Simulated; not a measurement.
## ZrSeS monolayer, Janus: phonon inputs changed

Wanted: the effect of changed and faulty phonon settings on ZrSeS monolayer, Janus.

Program: an electronic-structure code. Level of theory: DFT PBEsol, scalar-relativistic, plane waves, PAW; PAW set soft_1. Results are calculated unless marked as measured.

Report form: the programs' logs are mostly left out.

## (1) The structure

The cell holds 3 atoms: 1 Zr, 1 S and 1 Se. Cell: a = 3.685 Å, b = 3.685 Å, c = 30.000 Å, α = 90.0°, β = 90.0°, γ = 120.0°. It derives from ZrSeS. Vacuum lies along c.

## (2) Zone-centre response

The cell comes from relaxations at this level that are not shown. The zone centre comes first: it holds the modes that light can see, as far as symmetry allows. The response to a homogeneous field gives the Born charges and the dielectric tensor, and its change with displacement the Raman tensors.

The input, input.yaml:

```yaml
crystal:
  lattice:
    - [3.6853340602, 0.0, 0.0]
    - [-1.8426670301, 3.1915929175, 0.0]
    - [0.0, 0.0, 30.0]
  atoms:
    - { symbol: Zr, position: [0.0, 0.0, 0.3349282249] }
    - { symbol: S, position: [0.3333333333, 0.6666666667, 0.3812583973] }
    - { symbol: Se, position: [0.6666666667, 0.3333333333, 0.2804800446] }
  periodic: [true, true, false]
kpoints:
  mp_grid: { grid: [12, 12, 1] }
hamiltonian:
  xc: pbesol
  pseudopotentials: { kind: paw, paw: { folder: soft_1 }, xc_functional: pbe }
scf:
  occupations: { method: fixed }
output:
  eigenvalues: true
phonons:
  method: dfpt
  dielectric: true
  raman: true
```

Run with:

```console
$ dft run input.yaml --threads 4 --pin off --max-ram 16384MiB --backend cpu --events-out ev --progress --plain --runs-dir out
```

The job ended after 13 min (4 threads of Arm Neoverse V1, shared host; peak memory 3.2 GiB; 51 min of CPU time).

This step gave:

```
gap on the k-mesh                                       : 0.5727 eV
sum-rule residual before enforcement                    : 4.78e-5 eV/Å²
miss of the charge sum rule                             : 9.24e-4 e
estimated error of the dielectric tensor                : 0.01476
estimated error of the Born charges                     : 0.04878 e
point group                                             : 3m
area per atom                                           : 3.921 Å²
highest optical mode at the zone centre (no LO-TO term) : 319.4 cm⁻¹
lowest optical zone-centre mode                         : 116.6 cm⁻¹
largest Born charge (third of the trace)                : 5.006 e
```

Without the LO-TO term. Patterns of degenerate modes are one choice out of their space. Modes at Γ, with each element's share of the kinetic energy:

| mode | frequency (cm⁻¹) | symmetry | Zr % | S % | Se % |
| --- | --- | --- | --- | --- | --- |
| 1 | 0.0 | acoustic | 45 | 16 | 39 |
| 2 | 0.0 | acoustic | 45 | 16 | 39 |
| 3 | 0.0 | acoustic | 45 | 16 | 39 |
| 4 | 116.6 | E | 48 | 0 | 52 |
| 5 | 116.6 | E | 48 | 0 | 52 |
| 6 | 223.1 | E | 7 | 84 | 9 |
| 7 | 223.1 | E | 7 | 84 | 9 |
| 8 | 227.6 | A1 | 22 | 18 | 60 |
| 9 | 319.4 | A1 | 33 | 66 | 1 |

Displacements in mode 4 (116.6 cm⁻¹), the largest set to 1:
```
Zr1  0.00 -0.90  0.00
S2   0.00  0.10  0.00
Se3  0.00  1.00  0.00
```

Displacements in mode 9 (319.4 cm⁻¹), the largest set to 1:
```
Zr1  0.00  0.00 -0.42
S2   0.00  0.00  1.00
Se3  0.00  0.00  0.08
```

Before it was imposed, the acoustic sum rule was missed by 4.8e-5 eV/Å² and the charge sum rule by 9.2e-4 e. Small misses are needed for a sound result but don't prove that mesh and cutoff are converged. The lowest optical mode is real, 117 cm⁻¹.

## (3) Response at finite wavevector

Stability and thermal properties need the whole zone. Linear response on a 6×6×1 q mesh gives force constants as far as a supercell of that size would, and the tensors from the zone-centre run are typed in so that the long-range dipole term is interpolated apart.

input.yaml, the sections that differ from step 2:

```yaml
phonons:
  method: dfpt
  qmesh: [6, 6, 1]
  temperatures: { t_max: 1000, t_step: 50 }
  qpath:
    path:
      - [0.0, 0.0, 0.0]
      - [0.5, 0.0, 0.0]
      - [0.33333333, 0.33333333, 0.0]
      - [0.0, 0.0, 0.0]
    npoints: 10
  isolated: true
  non_analytic_term:
    high_frequency_dielectric_tensor: [[3.7982, 0.0, 0.0], [0.0, 3.7982, 0.0], [0.0, 0.0, 1.1658]]
    born_effective_charges:
      - { species: Zr, tensor: [[7.3398, 0.0, 0.0], [0.0, 7.3398, 0.0], [0.0, 0.0, 0.3391]] }
      - { species: S, tensor: [[-3.7804, 0.0, 0.0], [0.0, -3.7804, 0.0], [0.0, 0.0, -0.2003]] }
      - { species: Se, tensor: [[-3.5595, 0.0, 0.0], [0.0, -3.5595, 0.0], [0.0, 0.0, -0.1388]] }
    source: "zone-centre run at this cell"
# crystal, kpoints, hamiltonian, scf, output: as in step 2
```

It took 20 min on 4 threads; peak memory 2.8 GiB.

This step gave:

| Quantity | Value |
| --- | --- |
| sum-rule residual before enforcement | 1.09e-5 eV/Å² |
| lowest frequency on the path | 0 cm⁻¹ |
| highest frequency on the path or at a solved wavevector | 319.5 cm⁻¹ |
| mean frequency | 179.7 cm⁻¹ |
| lowest mode on the q mesh (acoustic modes at Γ apart) | 17.83 cm⁻¹ |
| zero-point energy per atom | 33.38 meV |
| heat capacity at 300 K | 23.18 J/(mol atoms K) |
| vibrational entropy at 300 K | 33.56 J/(mol atoms K) |

Frequencies (cm⁻¹) solved at each irreducible wavevector; negative means imaginary. Frequencies by wavevector, by row:

| q in reciprocal lattice units | star | mode 1 | mode 2 | mode 3 | mode 4 | mode 5 | mode 6 | mode 7 | mode 8 | mode 9 |
| --- | --- | --- | --- | --- | --- | --- | --- | --- | --- | --- |
| 0 0 0 | 1 | 0 | 0 | 0 | 116.6 | 116.6 | 223.1 | 223.1 | 227.6 | 319.4 |
| 0 0.1667 0 | 6 | 17.8 | 50.7 | 82.4 | 123.7 | 179.6 | 220.5 | 223 | 294 | 309.5 |
| 0 0.3333 0 | 6 | 50.9 | 86.5 | 121.4 | 135.2 | 185.6 | 212.7 | 223.1 | 278.8 | 307.9 |
| 0 -0.5 0 | 3 | 60.9 | 97.8 | 117.7 | 147.1 | 176.7 | 217.1 | 223 | 284.9 | 300.1 |
| 0.1667 0.1667 0 | 6 | 41.7 | 83.5 | 124.1 | 142.4 | 189.2 | 206.7 | 235.3 | 284.2 | 304.9 |
| 0.1667 0.3333 0 | 12 | 57.4 | 116.5 | 143.3 | 154 | 180.2 | 208.1 | 243.6 | 280.5 | 297.6 |
| 0.3333 0.3333 0 | 2 | 57.5 | 141.5 | 142.8 | 172.2 | 176.9 | 201.4 | 255 | 281.8 | 287.9 |

Symmetry leaves 7 wavevectors to solve. The lowest mode among them, the acoustic zeros apart, lies at q = (0, 0.167, 0) and is real, 17.8 cm⁻¹.

## (4) Test: a smaller cell

The change under test: a smaller cell. A smaller cell should stiffen most modes. Against the base run the input also has a 2×2×1 q mesh, its own field response in place of the typed tensors and a cap on SCF iterations.

The program solves this slab on a cell height of its own, 29.5 Å, in place of the one typed.

input.yaml, the sections that differ from step 3:

```yaml
crystal:
  lattice:
    - [3.5010673572, 0.0, 0.0]
    - [-1.7505336786, 3.0320132717, 0.0]
    - [0.0, 0.0, 28.5]
  atoms:
    - { symbol: Zr, position: [0.0, 0.0, 0.3349282249] }
    - { symbol: S, position: [0.3333333333, 0.6666666667, 0.3812583973] }
    - { symbol: Se, position: [0.6666666667, 0.3333333333, 0.2804800446] }
  periodic: [true, true, false]
scf:
  occupations: { method: fixed }
  max_iter: 50
phonons:
  method: dfpt
  dielectric: true
  qmesh: [2, 2, 1]
  temperatures: { t_max: 1000, t_step: 50 }
  qpath:
    path:
      - [0.0, 0.0, 0.0]
      - [0.5, 0.0, 0.0]
      - [0.33333333, 0.33333333, 0.0]
      - [0.0, 0.0, 0.0]
    npoints: 10
  isolated: true
# kpoints, hamiltonian, output: as in step 3
```

It took 3.4 min on 4 threads; peak memory 1.7 GiB; 13 min of CPU time.

The run finished. A setting was moved off its sound value on purpose, so it serves as a test and not as the result.

The fault put into the input: a cell 5 % too short on each side.

## (5) Test: a typed displacement of 0.01 Å

The change under test: a typed displacement of 0.01 Å. A short step drowns in force noise and a long one picks up anharmonic terms. Against the base run the input also has finite displacements, to which this key belongs, in place of linear response, in a 2×2×1 supercell and no typed dielectric and Born tensors.

input.yaml, the sections that differ from step 4:

```yaml
crystal:
  lattice:
    - [3.6853340602, 0.0, 0.0]
    - [-1.8426670301, 3.1915929175, 0.0]
    - [0.0, 0.0, 30.0]
  atoms:
    - { symbol: Zr, position: [0.0, 0.0, 0.3349282249] }
    - { symbol: S, position: [0.3333333333, 0.6666666667, 0.3812583973] }
    - { symbol: Se, position: [0.6666666667, 0.3333333333, 0.2804800446] }
  periodic: [true, true, false]
scf:
  occupations: { method: fixed }
phonons:
  method: fd
  supercell: [2, 2, 1]
  temperatures: { t_max: 1000, t_step: 50 }
  qpath:
    path:
      - [0.0, 0.0, 0.0]
      - [0.5, 0.0, 0.0]
      - [0.33333333, 0.33333333, 0.0]
      - [0.0, 0.0, 0.0]
    npoints: 10
  amplitude: 0.01
# kpoints, hamiltonian, output: as in step 4
```

Elapsed: 3.9 min, on 4 threads; peak memory 3.2 GiB.

Numbers from this step:

```yaml
atoms_in_the_supercell: 12
sum_rule_residual_before_enforcement: 9.30e-4 eV/Å²
mean_frequency: 175.5 cm⁻¹
highest_optical_mode_at_the_zone_centre_no_lo_to_term: 319.5 cm⁻¹
lowest_optical_zone_centre_mode: 116.7 cm⁻¹
zero_point_energy_per_atom: 32.63 meV
heat_capacity_at_300_k: 23.27 J/(mol atoms K)
vibrational_entropy_at_300_k: 33.28 J/(mol atoms K)
```

Without the LO-TO term. Patterns of degenerate modes are one choice out of their space. The modes at Γ (shares of kinetic energy by element, %):

| mode | frequency (cm⁻¹) | symmetry | Zr % | S % | Se % |
| --- | --- | --- | --- | --- | --- |
| 1 | 0.0 | acoustic | 45 | 16 | 39 |
| 2 | 0.0 | acoustic | 45 | 16 | 39 |
| 3 | 0.0 | acoustic | 45 | 16 | 39 |
| 4 | 116.7 | E | 48 | 0 | 52 |
| 5 | 116.7 | E | 48 | 0 | 52 |
| 6 | 223.1 | E | 7 | 84 | 9 |
| 7 | 223.1 | E | 7 | 84 | 9 |
| 8 | 227.6 | A1 | 22 | 18 | 60 |
| 9 | 319.5 | A1 | 33 | 66 | 1 |

With finite displacements and a typed displacement of 0.01 Å in place of linear response, the modes at Γ move by up to 0.1 cm⁻¹.

## (6) What came out

* highest optical mode at the zone centre (no LO-TO term), base: 319 cm⁻¹
* lowest optical zone-centre mode, base: 117 cm⁻¹
* highest optical mode at the zone centre (no LO-TO term), a typed displacement of 0.01 Å: 320 cm⁻¹
* lowest optical zone-centre mode, a typed displacement of 0.01 Å: 117 cm⁻¹

In words: Of the tests that ran, the largest move (78.3 cm⁻¹) comes with a smaller cell. With a smaller cell the modes at Γ move by up to 78.3 cm⁻¹, and the result is not to be trusted. With finite displacements and a typed displacement of 0.01 Å in place of linear response, the modes at Γ move by up to 0.1 cm⁻¹. In a sheet or slab the interpolated bending branch near Γ is rough, since the rotational sum rule isn't imposed. Dielectric tensors refer to the cell with its vacuum. The program warns that the interpolation holds no quadrupole term, so branches close to Γ can be off in this crystal. The PAW files were made for PBE and serve the other functionals too. The starting cell was built on a prototype and not taken from a measurement. These are harmonic frequencies at zero temperature: anharmonic shifts, linewidths and thermal expansion are left out.

[Logs are printed without paths, hosts, clocks, repeated set-up lines and the standing remarks that a program may print on its own settings, such as how far it seeks lower states.]

[Hosts, paths, dates, database ids (printed as entryN), source tags and the programs' standing remarks are cut or masked in the printed files.]
